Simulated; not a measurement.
# Ni(100) / 2 layers Cu(100) / Ni(100): conductance against the functional, part 2 of 2

Wanted: the least effort in the functional that serves for the transmission of Ni(100) / 2 layers Cu(100) / Ni(100).

unnamed code; plane-wave DFT, LDA, PAW files, collinear spin; ballistic transport by layer matching (Landauer), zero bias (the session's first sound run).

So far, junction conductance per cell (G₀): step 2 (rung 1, LDA) 0.691; step 3 (PBEsol) 0.692; step 4 (PBE) 0.686. Also lead conductance per cell (G₀): step 2 1.53; step 3 1.50; step 4 1.48.

### Step 5. Rung 4

This rung of a ladder sets the functional to rpbe, with a cutoff of 420 eV.

This step: plane-wave DFT, RPBE, PAW files, collinear spin; ballistic transport by layer matching (Landauer), zero bias.

Input file input.yaml:

```yaml
crystal:
  lattice:
    - [2.4918442969, 0.0, 0.0]
    - [0.0, 2.4918442969, 0.0]
    - [0.0, 0.0, 21.4239840643]
  atoms:
    - { symbol: Ni, position: [0.0, 0.0, 0.0411221366], spin: 1.0 }
    - { symbol: Ni, position: [0.5, 0.5, 0.1233664099], spin: 1.0 }
    - { symbol: Ni, position: [0.0, 0.0, 0.2056106832], spin: 1.0 }
    - { symbol: Ni, position: [0.5, 0.5, 0.2878549565], spin: 1.0 }
    - { symbol: Ni, position: [0.0, 0.0, 0.3700992297], spin: 1.0 }
    - { symbol: Cu, position: [0.5, 0.5, 0.4556106832] }
    - { symbol: Cu, position: [0.0, 0.0, 0.5443893168] }
    - { symbol: Ni, position: [0.5, 0.5, 0.6299007703], spin: 1.0 }
    - { symbol: Ni, position: [0.0, 0.0, 0.7121450435], spin: 1.0 }
    - { symbol: Ni, position: [0.5, 0.5, 0.7943893168], spin: 1.0 }
    - { symbol: Ni, position: [0.0, 0.0, 0.8766335901], spin: 1.0 }
    - { symbol: Ni, position: [0.5, 0.5, 0.9588778634], spin: 1.0 }
magnetization:
  spin_polarized: true
kpoints:
  mp_grid: { grid: [13, 13, 2] }
hamiltonian:
  xc: rpbe
scf:
  occupations: { method: fermi_dirac, width: 0.1 }
output:
  transmission:
    leads: [[0, 1]]
    kmesh: [20, 20]
    e_range: [-0.27, 0.27]
    de: 0.036
```

The run is started by

```sh
$ dft run input.yaml --threads 4 --pin off --max-ram 8192MiB --backend cpu --events-out ev --progress --plain --runs-dir out
```

Numbers of over 12 decimals in the logs are rounded to 6 here.

What it wrote:

```text
[...]
Crystal: 12 atoms, lattice volume = 133.028 Å³
Basis set: ecut = 420 eV, 2583 PW (Γ)
Bands: 137, of which v1, the nominal top of the filled ones, is band 109 counted from 1 (108 counted from 0)
Symmetry: 16 space group operations
[...]
k-points: 56 of 338
[...]
Starting moments: Σ|m| = 10 μB on 10 of 12 sites
[...]
points     : 66, standing for a mesh of 20 x 20
[...]
filled         : 13.7 meV under the level at which it is neutral
    channels       : 7.825000e-1 up, 2.240000e0 down
[...]
slowest decay  : 0.0442 /Å at (0.4500, 0.3500)
  junction   : crystal 0 to crystal 0, 0.69 to 20.35 Å
    transmission   : 7.322333e-1 up, 6.438165e-1 down
[...]
resistance     : 1.3241e-4 Ω µm² beyond half of each lead's own
[key lines of the parts left out:]
SCF converged after 26 iterations
Magnetization: 5.9168 μB (111.9584 up, 106.0416 down)
Free energy (F): -71708.248984 eV
Fermi energy:    17.924414 eV
```

Wall time 2.5 min (4 threads of Arm Neoverse V2, shared host); peak memory 1.7 GiB; 9.3 min of CPU time.

This step gave:

```
free energy                                                                : -71708.2490 eV
energy at zero smearing                                                    : -71707.9738 eV
Fermi energy                                                               : 17.92 eV
magnetization                                                              : 5.917 μB
absolute magnetization                                                     : 6.904 μB
step of the lead's potential                                               : 1.6 meV
ballistic conductance of the lead                                          : 1.83e15 S/m²
estimated errors of the lead's conductance                                 : 0, 4.8, 0.7 % (band edges, k-mesh, distance from neutral)
lead conductance per cell                                                  : 1.467 G₀
conductance of the junction                                                : 8.54e14 S/m²
junction conductance per cell                                              : 0.6842 G₀
estimated errors of the junction's conductance                             : 0, 0.8, 4.2, 13.5, 0 % (energy step, band edges, k-mesh, leads' steps, distance from neutral)
area resistance that the stack adds (contact term taken off, spin by spin) : 0.1324 fΩ m²
```

Per spin. Table of transmission, zone mean by energy, zero at the Fermi level:

```csv
energy (eV),T up,T down
-0.270,0.643,0.562
-0.234,0.662,0.619
-0.198,0.696,0.689
-0.162,0.705,0.658
-0.126,0.716,0.646
-0.090,0.728,0.634
-0.054,0.730,0.601
-0.018,0.732,0.644
0.018,0.732,0.644
0.054,0.732,0.638
0.090,0.733,0.619
0.126,0.733,0.594
0.162,0.755,0.591
0.198,0.754,0.589
0.234,0.752,0.609
0.270,0.751,0.608
```

The conductance of the junction is 8.5e14 S/m², 0.26 % under the 8.6e14 S/m² of the last finished run, within the error estimates, leads' steps apart, of 4.3 and 4.2 %. The estimate from the leads' steps, 14 %, is larger still.

### Step 6. Rung 5, cutoff 500 eV

This rung of a ladder sets the functional to r2scan, with a cutoff of 500 eV.

This step: plane-wave DFT, r2SCAN, PAW files, collinear spin; ballistic transport by layer matching (Landauer), zero bias.

Changes to input.yaml since step 5:

```diff
@@ -23,3 +23,3 @@
 hamiltonian:
-  xc: rpbe
+  xc: r2scan
 scf:
```

What it wrote:

```text
[...]
Crystal: 12 atoms, lattice volume = 133.028 Å³
Basis set: ecut = 500 eV, 3459 PW (Γ), exchange–correlation on 80×80×640 points (64 copies of the dense FFT grid, shifted against one another)
Bands: 137, of which v1, the nominal top of the filled ones, is band 109 counted from 1 (108 counted from 0)
Symmetry: 16 space group operations
[...]
k-points: 56 of 338
[...]
points     : 66, standing for a mesh of 20 x 20
[...]
filled         : 14.3 meV under the level at which it is neutral
    channels       : 8.125000e-1 up, 1.922500e0 down
[...]
slowest decay  : 0.0612 /Å at (0.5000, 0.4000)
  junction   : crystal 0 to crystal 0, 0.69 to 20.35 Å
    transmission   : 7.647217e-1 up, 6.032563e-1 down
[...]
resistance     : 1.1934e-4 Ω µm² beyond half of each lead's own
[key lines of the parts left out:]
SCF converged after 30 iterations
Magnetization: 7.0939 μB (112.5470 up, 105.4530 down)
Free energy (F): -71715.328186 eV
Fermi energy:    17.678418 eV
```

The job ended after 4.5 min (4 threads; peak memory 2.3 GiB).

This step gave:

```
free energy                                                                : -71715.3282 eV
energy at zero smearing                                                    : -71715.1085 eV
Fermi energy                                                               : 17.68 eV
magnetization                                                              : 7.094 μB
absolute magnetization                                                     : 8.854 μB
step of the lead's potential                                               : 4.4 meV
ballistic conductance of the lead                                          : 1.62e15 S/m²
estimated errors of the lead's conductance                                 : 0, 3.8, 1.5 % (band edges, k-mesh, distance from neutral)
lead conductance per cell                                                  : 1.302 G₀
conductance of the junction                                                : 8.47e14 S/m²
junction conductance per cell                                              : 0.6786 G₀
estimated errors of the junction's conductance                             : 0.1, 0.1, 3.6, 0.8, 0.4 % (energy step, band edges, k-mesh, leads' steps, distance from neutral)
area resistance that the stack adds (contact term taken off, spin by spin) : 0.1193 fΩ m²
```

The conductance of the junction is 8.5e14 S/m², 0.82 % under the 8.5e14 S/m² of the last finished run, within the error estimates, leads' steps apart, of 4.2 and 3.6 %.

### Step 7. Cost and result by level

Times are for 4 threads of Arm Neoverse V2, shared host. Results by setting:

```csv
no.,rung,conductance of the junction (S/m²),"area resistance that the stack adds (contact term taken off, spin by spin) (fΩ m²)",time,memory (GiB)
1,lda,8.62e14,0.1446,2.6 min,1.7
2,pbesol,8.63e14,0.1324,2.6 min,1.7
3,pbe,8.56e14,0.1340,2.4 min,1.7
4,rpbe,8.54e14,0.1324,2.5 min,1.7
5,r2scan,8.47e14,0.1193,4.5 min,2.3
```

The runs together, line t_junction_0_up. The t_junction_0_up by energy, zero at the Fermi level:

```csv
energy (eV),lda,pbesol,pbe,rpbe,r2scan
-0.270,0.621,0.629,0.630,0.643,0.743
-0.234,0.621,0.652,0.644,0.662,0.743
-0.198,0.630,0.686,0.686,0.696,0.743
-0.162,0.648,0.701,0.701,0.705,0.749
-0.126,0.690,0.722,0.709,0.716,0.754
-0.090,0.705,0.728,0.726,0.728,0.748
-0.054,0.722,0.730,0.729,0.730,0.761
-0.018,0.727,0.732,0.731,0.732,0.764
0.018,0.729,0.732,0.732,0.732,0.765
0.054,0.730,0.732,0.732,0.732,0.768
0.090,0.731,0.732,0.732,0.733,0.771
0.126,0.731,0.732,0.732,0.733,0.775
0.162,0.731,0.736,0.734,0.755,0.779
0.198,0.731,0.753,0.753,0.754,0.793
0.234,0.742,0.752,0.752,0.752,0.796
0.270,0.750,0.750,0.751,0.751,0.807
```

### Step 8. What came out

* conductance, functional lda: 0.8617×10¹⁵ S/m²
* conductance, functional pbesol: 0.8634×10¹⁵ S/m²
* conductance, functional pbe: 0.8560×10¹⁵ S/m²
* conductance, functional rpbe: 0.8538×10¹⁵ S/m²
* conductance, functional r2scan: 0.8468×10¹⁵ S/m²

Over the ladder the conductance spans 2.0 %. The choices span 2.0 % in the conductance and a factor of 1.9 in time; none of them is the reference. One magnetic start was tried, and the two spins conduct in parallel without mixing. The program's estimate of the error from the leads' steps alone runs to 1554 %, although the steps are small; only longer leads would test it. Cu(100) is compressed by 2.5 % in plane to fit Ni(100), at its own atomic volume.

[Logs are printed without paths, hosts, clocks, repeated set-up lines and the standing remarks that a program may print on its own settings, such as how far it seeks lower states.]

[Hosts, paths, dates, database ids (printed as entryN), source tags and the programs' standing remarks are cut or masked in the printed files.]
